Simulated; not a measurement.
# Scatterers in a linear Fe chain

Wanted: T(E), conductance and thermopower of the chain with each of a few defects.

Program: an electronic-structure code. Level of theory: DFT PBE, plane waves, PAW; relaxation of a chain's period, in the first sound run; inputs show where later runs differ. Results are calculated unless marked as measured.

### 1. Starting point

The cell holds 1 atom: 1 Fe. Its edges and angles: a = 7.500 Å, b = 7.500 Å, c = 2.455 Å, α = 90.0°, β = 90.0°, γ = 90.0°. Vacuum lies along a and b. The structure's axis is c.

### 2. Relaxing the period

Band widths follow the bond lengths, so the chain is relaxed first. The atoms and the third cell vector are free; the box across stays fixed as vacuum. Moments are seeded so that a magnetic state can form if it lies lower. A Fermi-Dirac smearing is set since the result may be a metal. The pressure printed is a third of the stress's trace over the whole box, vacuum included; only the stress along the axis is relaxed.

input.yaml reads:

```yaml
crystal:
  lattice:
    - [7.5, 0.0, 0.0]
    - [0.0, 7.5, 0.0]
    - [0.0, 0.0, 2.4552]
  atoms:
    - { symbol: Fe, position: [0.5, 0.5, 0.0], spin: 3.0 }
magnetization:
  spin_polarized: true
kpoints:
  mp_grid: { grid: [1, 1, 33] }
scf:
  occupations: { method: fermi_dirac, width: 0.05 }
hamiltonian:
  xc: pbe
relax:
  cell: { fix: [a, b, alpha, beta, gamma] }
  max_steps: 60
```

Run with:

```bash
$ dft run input.yaml --threads 4 --pin off --max-ram 8192MiB --backend cpu --events-out ev --progress --plain --runs-dir out
```

Numbers of over 12 decimals in the logs are rounded to 6 here.

The program printed:

```text
Engine: dft, aarch64-unknown-linux-gnu
Pseudopotentials: kind: paw
Pseudopotential: Fe, paw, valence charge 16, recommended cutoff 420 eV (normal), Fe.paw
Functional definition: PBE
  parameter kappa = 0.804
  parameter beta = 0.066725
  exchange = pbe_x(kappa = kappa, mu = beta*pi^2/3)
  correlation = pbe_c(beta = beta)
Crystal: 1 atoms, lattice volume = 138.105 Å³
Basis set: ecut = 420 eV, 2681 PW (Γ), exchange–correlation on 108×108×36 points (8 copies of the dense FFT grid, shifted against one another)
Bands: 14, of which v1, the nominal top of the filled ones, is band 8 counted from 1 (7 counted from 0)
Symmetry: 16 space group operations
Space group: P4/mmm (ITA 123), of the structure as read, at distance tolerance 5.2e-5 Å
Magnetic group: BNS 123.339 (UNI 999), of the structure as read, at distance tolerance 5.2e-5 Å
k-points: 17 of 33
Non-local potential: Fe, projectors of the file, l = 0: 3, l = 1: 2, l = 2: 3, l = 3: 1
PAW form: soft (Blöchl's): semilocal exchange-correlation on the pseudo side does not see the compensation charge
PAW one-centre angular grid: Fe, 590 points (default); XC on 64 Gauss nodes
Initial density: superposition of atomic densities (neutral atoms: chi_scale 0, normalization atom)
Starting moments: Σ|m| = 3 μB on 1 of 1 site
Initial wavefunctions: pseudopotential atomic-orbital guess
Functional: x = pbe(κ = 0.804, μ = 0.219515), c = pbe(β = 0.066725)
SCF iter   1: F=—  HF=-4476.457080 eV  |F-HF|=—  |Δ(HF+E_count)|=         —  Δρ=2.84e-2 (↑2.84e-2 ↓1.73e-2)  dr2=1.28e0  dr2_m=4.54e-1  M=3.444 μB ∫|m|=3.450 μB  β_m=0.30  ethr=3.10e-3  ⟨swp⟩=5.3  Hψ=2705  notcnv=0
Mixer restart at iter 1: flushing history
preconditioner: auto → LDOS  [metal: Δε(μ)=0.018 eV  Ē_g=5.760 eV  σ=0.050 eV  W_gap=0.09  n_scr=20 (ndim 8)  ℏωp=8.9 eV  f_vac=0.670  D(μ)=4.97/eV (n_scr^D=28)]
spin=Collinear: LDOS preconditioning applied to the charge; magnetization (m = ρ↑ − ρ↓) channel mixes plain (no charge-response kernel on spin).
SCF iter   2: F=—  HF=-4476.757394 eV  |F-HF|=—  |Δ(HF+E_count)|=   3.00e-1  Δρ=1.62e-2 (↑1.62e-2 ↓1.42e-2)  dr2=4.07e-1  dr2_m=2.33e-1  M=3.473 μB ∫|m|=3.481 μB  β_m=0.55  ethr=3.10e-3  ⟨swp⟩=2.6  Hψ=1076  notcnv=0  defer=6
SCF iter   3: F=—  HF=-4477.140730 eV  |F-HF|=—  |Δ(HF+E_count)|=   3.83e-1  Δρ=3.51e-3 (↑3.51e-3 ↓3.42e-3)  dr2=1.80e-2  dr2_m=9.13e-3  M=3.412 μB ∫|m|=3.432 μB  β_m=0.58  ethr=2.54e-3  ⟨swp⟩=3.1  Hψ=886  notcnv=0  defer=6
SCF iter   4: F=—  HF=-4477.184567 eV  |F-HF|=—  |Δ(HF+E_count)|=         —  Δρ=2.33e-3 (↑1.04e-3 ↓2.33e-3)  dr2=2.62e-3  dr2_m=2.05e-3  M=3.401 μB ∫|m|=3.425 μB  β_m=0.58  ethr=1.12e-4  ⟨swp⟩=3.0  Hψ=1066  notcnv=0  defer=6
Mixer restart at iter 4: flushing history
SCF iter   5: F=—  HF=-4477.191094 eV  |F-HF|=—  |Δ(HF+E_count)|=   6.53e-3  Δρ=1.54e-3 (↑4.80e-4 ↓1.54e-3)  dr2=7.45e-4  dr2_m=9.26e-4  M=3.396 μB ∫|m|=3.420 μB  β_m=0.79  ethr=1.64e-5  ⟨swp⟩=2.1  Hψ=819  notcnv=0  defer=6
SCF iter   6: F=—  HF=-4477.194586 eV  |F-HF|=—  |Δ(HF+E_count)|=   3.49e-3  Δρ=5.18e-4 (↑3.47e-4 ↓5.18e-4)  dr2=2.59e-4  dr2_m=9.40e-5  M=3.395 μB ∫|m|=3.418 μB  β_m=0.79  ethr=4.65e-6  ⟨swp⟩=2.1  Hψ=949  notcnv=0  defer=6
SCF iter   7: F=—  HF=-4477.194666 eV  |F-HF|=—  |Δ(HF+E_count)|=   8.01e-5  Δρ=3.05e-4 (↑1.60e-4 ↓3.05e-4)  dr2=9.61e-5  dr2_m=3.35e-5  M=3.395 μB ∫|m|=3.418 μB  β_m=0.90  ethr=1.62e-6  ⟨swp⟩=2.0  Hψ=911  notcnv=0  defer=6
SCF iter   8: F=—  HF=-4477.194678 eV  |F-HF|=—  |Δ(HF+E_count)|=   1.16e-5  Δρ=1.33e-4 (↑6.12e-5 ↓1.33e-4)  dr2=6.01e-6  dr2_m=9.58e-6  M=3.395 μB ∫|m|=3.418 μB  β_m=0.82  ethr=6.01e-7  ⟨swp⟩=2.0  Hψ=786  notcnv=0  defer=6
SCF iter   9: F=—  HF=-4477.194698 eV  |F-HF|=—  |Δ(HF+E_count)|=   1.97e-5  Δρ=9.26e-5 (↑1.59e-5 ↓9.26e-5)  dr2=1.94e-6  dr2_m=3.29e-6  M=3.395 μB ∫|m|=3.418 μB  β_m=0.91  ethr=3.76e-8  ⟨swp⟩=2.1  Hψ=845  notcnv=0  defer=6
SCF iter  10: F=—  HF=-4477.194706 eV  |F-HF|=—  |Δ(HF+E_count)|=   8.05e-6  Δρ=2.65e-5 (↑7.43e-6 ↓2.65e-5)  dr2=4.98e-7  dr2_m=2.01e-7  M=3.395 μB ∫|m|=3.418 μB  β_m=0.96  ethr=1.21e-8  ⟨swp⟩=2.0  Hψ=893  notcnv=0  defer=6
SCF iter  11: F=—  HF=-4477.194706 eV  |F-HF|=—  |Δ(HF+E_count)|=   5.81e-7  Δρ=3.88e-6 (↑2.05e-6 ↓3.88e-6)  dr2=7.31e-9  dr2_m=7.29e-9  M=3.395 μB ∫|m|=3.418 μB  β_m=0.97  ethr=3.11e-9  ⟨swp⟩=2.0  Hψ=770  notcnv=0  defer=6
SCF iter  12: F=-4477.194706 eV  HF=-4477.194706 eV  |F-HF|=8.02e-9  |Δ(HF+E_count)|=   2.78e-9  Δρ=1.85e-6 (↑1.79e-6 ↓1.85e-6)  dr2=9.94e-9  dr2_m=7.84e-10  M=3.395 μB ∫|m|=3.418 μB  ethr=4.57e-11  ⟨swp⟩=1.6  Hψ=1425  notcnv=0
SCF 1 converged in 12 iterations: F = -4477.194706 eV  dr2 = 9.94e-9
  greatest PAW one-centre occupation: 1.004 electrons in one spin orbital (limit 2), on the Fe atom at site 0 (counted from 0), in its partial waves of l = 1
relax step   1: F+E_penalty+E_count = -4477.19470630 eV  Δ(F+E_penalty+E_count) = +0.000e0 eV  max|allowed force component| = 0.000e0 eV/Å  Δτ_max = 0.0000 Å  P = -0.889 GPa  Ω = 138.105 Å³  fix = [a, b, alpha, beta, gamma]  reactions: a -0.180, b -0.180 GPa  (12 SCF iters, dr2 threshold 1.00e-7 eV, accepted)
Crystal: 1 atoms, lattice volume = 134.192 Å³
Basis set: ecut = 420 eV, 2615 PW (Γ), exchange–correlation on 108×108×36 points (8 copies of the dense FFT grid, shifted against one another)
Initial density: handed on by an earlier stage of this run
Starting moments: Σ|m| = 3 μB on 1 of 1 site; this step starts from the density that it was given
Initial wavefunctions: those handed on with the density
iter 1 solved again at ethr=3.14e-5 eV; its pass at ethr=3.10e-3 eV (dr2=5.02e-3 eV) is discarded
SCF iter   1: F=—  HF=-4477.242183 eV  |F-HF|=—  |Δ(HF+E_count)|=         —  Δρ=1.99e-3 (↑9.89e-4 ↓1.99e-3)  dr2=5.90e-3  dr2_m=7.88e-4  M=3.393 μB ∫|m|=3.413 μB  β_m=0.30  ethr=3.14e-5  ⟨swp⟩=2.2  Hψ=3172  notcnv=0
preconditioner: auto → LDOS  [metal: Δε(μ)=0.047 eV  Ē_g=5.840 eV  σ=0.050 eV  W_gap=0.23  n_scr=20 (ndim 8)  ℏωp=9.1 eV  f_vac=0.699  D(μ)=2.36/eV (n_scr^D=12)]
spin=Collinear: LDOS preconditioning applied to the charge; magnetization (m = ρ↑ − ρ↓) channel mixes plain (no charge-response kernel on spin).
SCF iter   2: F=—  HF=-4477.241359 eV  |F-HF|=—  |Δ(HF+E_count)|=   8.25e-4  Δρ=1.30e-3 (↑4.64e-4 ↓1.30e-3)  dr2=1.94e-3  dr2_m=4.04e-4  M=3.393 μB ∫|m|=3.412 μB  β_m=0.53  ethr=3.14e-5  ⟨swp⟩=2.0  Hψ=618  notcnv=0
SCF iter   3: F=—  HF=-4477.241576 eV  |F-HF|=—  |Δ(HF+E_count)|=   2.18e-4  Δρ=2.50e-4 (↑1.94e-4 ↓2.50e-4)  dr2=7.41e-5  dr2_m=3.32e-5  M=3.392 μB ∫|m|=3.411 μB  β_m=0.53  ethr=1.21e-5  ⟨swp⟩=2.2  Hψ=736  notcnv=0
[...]
SCF iter   3: F=—  HF=-4477.272487 eV  |F-HF|=—  |Δ(HF+E_count)|=   5.79e-3  Δρ=1.00e-3 (↑1.00e-3 ↓5.84e-4)  dr2=2.41e-4  dr2_m=6.42e-4  M=3.329 μB ∫|m|=3.346 μB  β_m=0.71  ethr=1.46e-5  ⟨swp⟩=2.2  Hψ=877  notcnv=0
SCF iter   4: F=—  HF=-4477.273076 eV  |F-HF|=—  |Δ(HF+E_count)|=   5.89e-4  Δρ=5.20e-4 (↑1.74e-4 ↓5.20e-4)  dr2=1.75e-4  dr2_m=1.12e-4  M=3.314 μB ∫|m|=3.331 μB  β_m=0.86  ethr=1.51e-6  ⟨swp⟩=2.1  Hψ=946  notcnv=0
SCF iter   5: F=—  HF=-4477.273131 eV  |F-HF|=—  |Δ(HF+E_count)|=   5.52e-5  Δρ=5.47e-5 (↑2.39e-5 ↓5.47e-5)  dr2=8.98e-7  dr2_m=1.56e-6  M=3.311 μB ∫|m|=3.328 μB  β_m=0.93  ethr=1.09e-6  ⟨swp⟩=2.8  Hψ=921  notcnv=0
SCF iter   6: F=—  HF=-4477.273135 eV  |F-HF|=—  |Δ(HF+E_count)|=   4.14e-6  Δρ=2.39e-5 (↑2.29e-5 ↓2.39e-5)  dr2=5.93e-7  dr2_m=4.18e-7  M=3.311 μB ∫|m|=3.328 μB  β_m=0.95  ethr=5.61e-9  ⟨swp⟩=2.4  Hψ=970  notcnv=0
SCF iter   7: F=—  HF=-4477.273135 eV  |F-HF|=—  |Δ(HF+E_count)|=   4.29e-7  Δρ=1.15e-5 (↑2.81e-6 ↓1.15e-5)  dr2=1.22e-7  dr2_m=3.48e-8  M=3.310 μB ∫|m|=3.328 μB  β_m=0.97  ethr=3.71e-9  ⟨swp⟩=2.8  Hψ=821  notcnv=0
SCF iter   8: F=—  HF=-4477.273135 eV  |F-HF|=—  |Δ(HF+E_count)|=   3.55e-8  Δρ=1.05e-6 (↑1.05e-6 ↓5.13e-7)  dr2=2.24e-9  dr2_m=4.07e-10  M=3.310 μB ∫|m|=3.328 μB  β_m=0.95  ethr=7.64e-10  ⟨swp⟩=2.9  Hψ=790  notcnv=0
SCF iter   9: F=-4477.273135 eV  HF=-4477.273135 eV  |F-HF|=3.73e-11  |Δ(HF+E_count)|=   1.18e-9  Δρ=6.22e-7 (↑1.55e-7 ↓6.22e-7)  dr2=1.64e-10  dr2_m=1.09e-10  M=3.310 μB ∫|m|=3.328 μB  ethr=1.40e-11  ⟨swp⟩=2.0  Hψ=1471  notcnv=0
SCF 3 converged in 9 iterations: F = -4477.273135 eV  dr2 = 1.64e-10
  greatest PAW one-centre occupation: 1.005 electrons in one spin orbital (limit 2), on the Fe atom at site 0 (counted from 0), in its partial waves of l = 1
relax step   3: F+E_penalty+E_count = -4477.27313533 eV  Δ(F+E_penalty+E_count) = -3.144e-2 eV  max|allowed force component| = 0.000e0 eV/Å  Δτ_max = 0.0000 Å  P = -0.107 GPa  Ω = 127.460 Å³  energy of the carried Pulay correction = +5.786e-4 eV  fix = [a, b, alpha, beta, gamma]  reactions: a -0.184, b -0.184 GPa  (9 SCF iters, dr2 threshold 1.00e-7 eV, accepted)
Basis set: ecut = 420 eV, 2511 PW (Γ), exchange–correlation on 108×108×32 points (8 copies of the dense FFT grid, shifted against one another)
Initial wavefunctions: pseudopotential atomic-orbital guess (no wavefunctions were taken with the density)
iter 1 solved again at ethr=1.02e-7 eV; its pass at ethr=3.10e-3 eV (dr2=1.64e-5 eV) is discarded
SCF iter   1: F=—  HF=-4477.272478 eV  |F-HF|=—  |Δ(HF+E_count)|=         —  Δρ=7.12e-5 (↑4.36e-5 ↓7.12e-5)  dr2=9.31e-6  dr2_m=4.98e-7  M=3.311 μB ∫|m|=3.329 μB  β_m=0.65  ethr=1.02e-7  ⟨swp⟩=3.1  Hψ=3971  notcnv=0
preconditioner: auto → LDOS  [metal: Δε(μ)=0.044 eV  Ē_g=6.062 eV  σ=0.050 eV  W_gap=0.21  n_scr=8 (ndim 8)  ℏωp=9.3 eV  f_vac=0.704  D(μ)=2.16/eV (n_scr^D=12)]
spin=Collinear: LDOS preconditioning applied to the charge; magnetization (m = ρ↑ − ρ↓) channel mixes plain (no charge-response kernel on spin).
SCF iter   2: F=—  HF=-4477.272480 eV  |F-HF|=—  |Δ(HF+E_count)|=   2.17e-6  Δρ=5.35e-5 (↑5.35e-5 ↓2.90e-5)  dr2=6.53e-6  dr2_m=2.30e-7  M=3.311 μB ∫|m|=3.328 μB  β_m=0.58  ethr=5.82e-8  ⟨swp⟩=2.0  Hψ=784  notcnv=0
SCF iter   3: F=—  HF=-4477.272479 eV  |F-HF|=—  |Δ(HF+E_count)|=   1.57e-6  Δρ=1.57e-5 (↑1.57e-5 ↓1.42e-5)  dr2=3.44e-7  dr2_m=1.57e-7  M=3.310 μB ∫|m|=3.328 μB  β_m=0.63  ethr=4.08e-8  ⟨swp⟩=2.0  Hψ=591  notcnv=0
SCF iter   4: F=—  HF=-4477.272479 eV  |F-HF|=—  |Δ(HF+E_count)|=   5.51e-8  Δρ=1.30e-5 (↑1.30e-5 ↓3.76e-6)  dr2=2.63e-7  dr2_m=4.36e-8  M=3.310 μB ∫|m|=3.328 μB  β_m=0.69  ethr=2.15e-9  ⟨swp⟩=2.1  Hψ=895  notcnv=0
SCF iter   5: F=—  HF=-4477.272479 eV  |F-HF|=—  |Δ(HF+E_count)|=   1.30e-8  Δρ=2.02e-6 (↑2.02e-6 ↓1.49e-6)  dr2=1.99e-9  dr2_m=3.00e-9  M=3.310 μB ∫|m|=3.328 μB  β_m=0.84  ethr=1.65e-9  ⟨swp⟩=2.0  Hψ=681  notcnv=0
SCF iter   6: F=—  HF=-4477.272479 eV  |F-HF|=—  |Δ(HF+E_count)|=   1.29e-8  Δρ=1.32e-6 (↑1.32e-6 ↓6.86e-7)  dr2=8.68e-10  dr2_m=8.58e-10  M=3.310 μB ∫|m|=3.328 μB  β_m=0.92  ethr=1.24e-11  ⟨swp⟩=3.0  Hψ=849  notcnv=0
SCF iter   7: F=—  HF=-4477.272479 eV  |F-HF|=—  |Δ(HF+E_count)|=   9.94e-9  Δρ=3.61e-7 (↑5.82e-8 ↓3.61e-7)  dr2=4.78e-11  dr2_m=4.20e-11  M=3.310 μB ∫|m|=3.328 μB  β_m=0.96  ethr=5.42e-12  ⟨swp⟩=2.6  Hψ=704  notcnv=0
SCF iter   8: F=—  HF=-4477.272479 eV  |F-HF|=—  |Δ(HF+E_count)|=  4.12e-10  Δρ=1.01e-7 (↑1.00e-7 ↓1.01e-7)  dr2=4.96e-12  dr2_m=9.52e-12  M=3.310 μB ∫|m|=3.328 μB  β_m=0.98  ethr=1.00e-12  ⟨swp⟩=2.7  Hψ=731  notcnv=0
SCF iter   9: F=-4477.272479 eV  HF=-4477.272479 eV  |F-HF|=4.64e-11  |Δ(HF+E_count)|=  6.37e-12  Δρ=3.10e-8 (↑2.29e-8 ↓3.10e-8)  dr2=2.13e-13  dr2_m=7.69e-13  M=3.310 μB ∫|m|=3.328 μB  ethr=1.00e-12  ⟨swp⟩=3.8  Hψ=1818  notcnv=0
SCF 4 converged in 9 iterations: F = -4477.272479 eV  dr2 = 2.13e-13
relax step   4: F+E_penalty+E_count = -4477.27247853 eV  Δ(F+E_penalty+E_count) = +6.568e-4 eV  max|allowed force component| = 0.000e0 eV/Å  Δτ_max = 0.0000 Å  P = -0.105 GPa  Ω = 127.460 Å³  fix = [a, b, alpha, beta, gamma]  reactions: a -0.182, b -0.182 GPa  stress off target by 5.00e-2 GPa on what of the cell is left free  SCF on the basis re-selected at this cell (its energy is not comparable with the rows above)  (9 SCF iters)
basis re-selected at this cell: Δ(F+E_penalty+E_count) = +6.568e-4 eV, ΔP = +0.002 GPa vs the last step (what re-selecting the basis moved, of the pressure what is left beyond the Pulay correction that the steps carried, after the strain that the cell walked since its last selection, with what the two solves' SCF thresholds leave and, on support functions, any second-order correction that the steps lacked; it is no measure of the basis error at this ecutwfc). The dense FFT grid was sized anew with the basis: this SCF ran on 54×54×16 points, the steps before it on 54×54×18, so part of this shift can come from that change (see relax.cell in the input reference). [rest of the remark cut]
SCF converged after 9 iterations
Magnetization: 3.3103 μB (9.6551 up, 6.3449 down)
Absolute magnetization: 3.3277 μB (∫|ρ↑−ρ↓|, with the PAW one-centre terms)
Spin contamination: 0.0208 ħ² per cell (⟨S²⟩ above its minimum at these occupations)
Per-site moments (μB) at R_I (Å): [(2.954997, 0.934704)]
Free energy (F): -4477.272479 eV
Harris-Foulkes:  -4477.272479 eV  (|F-HF|=4.64e-11)
Internal energy: -4477.254430 eV  (E = F + TS)
E sigma→0 (E₀):  -4477.263454 eV
Entropy (-TS):   -0.018048 eV (-18.048 meV/atom)
Fermi energy:    -1.857543 eV
--- Per-component energies (eV) ---
  E_band       = -539.028838
  E_kinetic    = 346.045517
  E_local      = -5727.297134  (includes V_loc(G=0)·N_el)
  E_nonlocal   = 229.297730
  E_hartree    = 2534.802609
  E_xc         = -112.884804
  E_vxc        = -144.895496  (∫ρ·V_xc dr)
  E_paw        = -1373.772042  (= ΣΔE_a)
  E_vpaw       = -311.785520  (= ΣTr[D̂ρ^β])
  E_aug_tail   = 0.000827  (compensation charges beyond the density's cutoff)
  E_ewald      = -373.447134
  E_smearing   = -0.018048  (= −TS)
  E_closure    = 0.000000  (closes the sum)
  Σ components = -4477.272479   (vs F -4477.272479, Δ=0.00e0)
--- Forces (eV/Å), atoms counted from 1 ---
  atom   1  Fe     0.00000000     0.00000000     0.00000000
  max |Σ_I F_I| component: 4.04e-28 eV/Å
--- Stress (GPa, compression-positive) ---
       -0.181882       0.000000       0.000000
        0.000000      -0.181882       0.000000
        0.000000       0.000000       0.049961
  P = ⅓ Tr σ = -0.1046 GPa (-1.046 kbar)
--- Relaxed structure (3 steps of the walk, 3 accepted, 1 SCFs on fresh bases) ---
  F+E_penalty+E_count = -4477.27247853 eV   max|allowed force component| = 0.000e0 eV/Å   (the final SCF, on the basis selected at the relaxed cell)
  cell:  # Å, volume = 127.4597 Å³
    - [7.5, 0.0, 0.0]
    - [0.0, 7.5, 0.0]
    - [0.0, 0.0, 2.265950]
  atoms:
    - { symbol: Fe, position: [0.5, 0.5, 0.0] }
```

The job ended after 6.9 s (4 threads of Arm Neoverse V1, shared host; peak memory 0.41 GiB).

The steps of the relaxation:

| step | energy less that of the first step (eV) | largest force component (eV/Å) | pressure (GPa) | volume (Å³) |
| --- | --- | --- | --- | --- |
| 1 | 0.0000 | 0.0000 | -0.89 | 138.10 |
| 2 | -0.0470 | 0.0000 | -0.62 | 134.19 |
| 3 | -0.0784 | 0.0000 | -0.11 | 127.46 |
| 4* | -0.0778 | 0.0000 | -0.10 | 127.46 |

Relaxation steps marked * repeat the geometry before them on a plane-wave basis chosen anew for their cell, so energy and pressure can jump there.

| cell as run | before | after | change |
| --- | --- | --- | --- |
| c (Å) | 2.455 | 2.266 | -7.7 % |

The relaxed structure:

```
Fe
1.0
     7.50000    0.00000    0.00000
     0.00000    7.50000    0.00000
     0.00000    0.00000    2.26595
Fe
1
Direct
  0.50000 0.50000 0.00000
```

Numbers from this step:

```
energy at zero smearing    : -4477.2635 eV
total moment               : 3.310 μB
absolute moment            : 3.328 μB
cell length along the wire : 2.266 Å
```

Site moment by atom:

| atom | site moment (μB) |
| --- | --- |
| Fe1 | 2.95 |

The cell's length comes to 2.266 Å with an absolute moment of 3.33 μB a cell.

(Part 1 of 3 ends here.)

[Logs are printed without paths, hosts, clocks, repeated set-up lines and the standing remarks that a program may print on its own settings, such as how far it seeks lower states.]

[Hosts, paths, dates, database ids (printed as entryN), source tags and the programs' standing remarks are cut or masked in the printed files.]
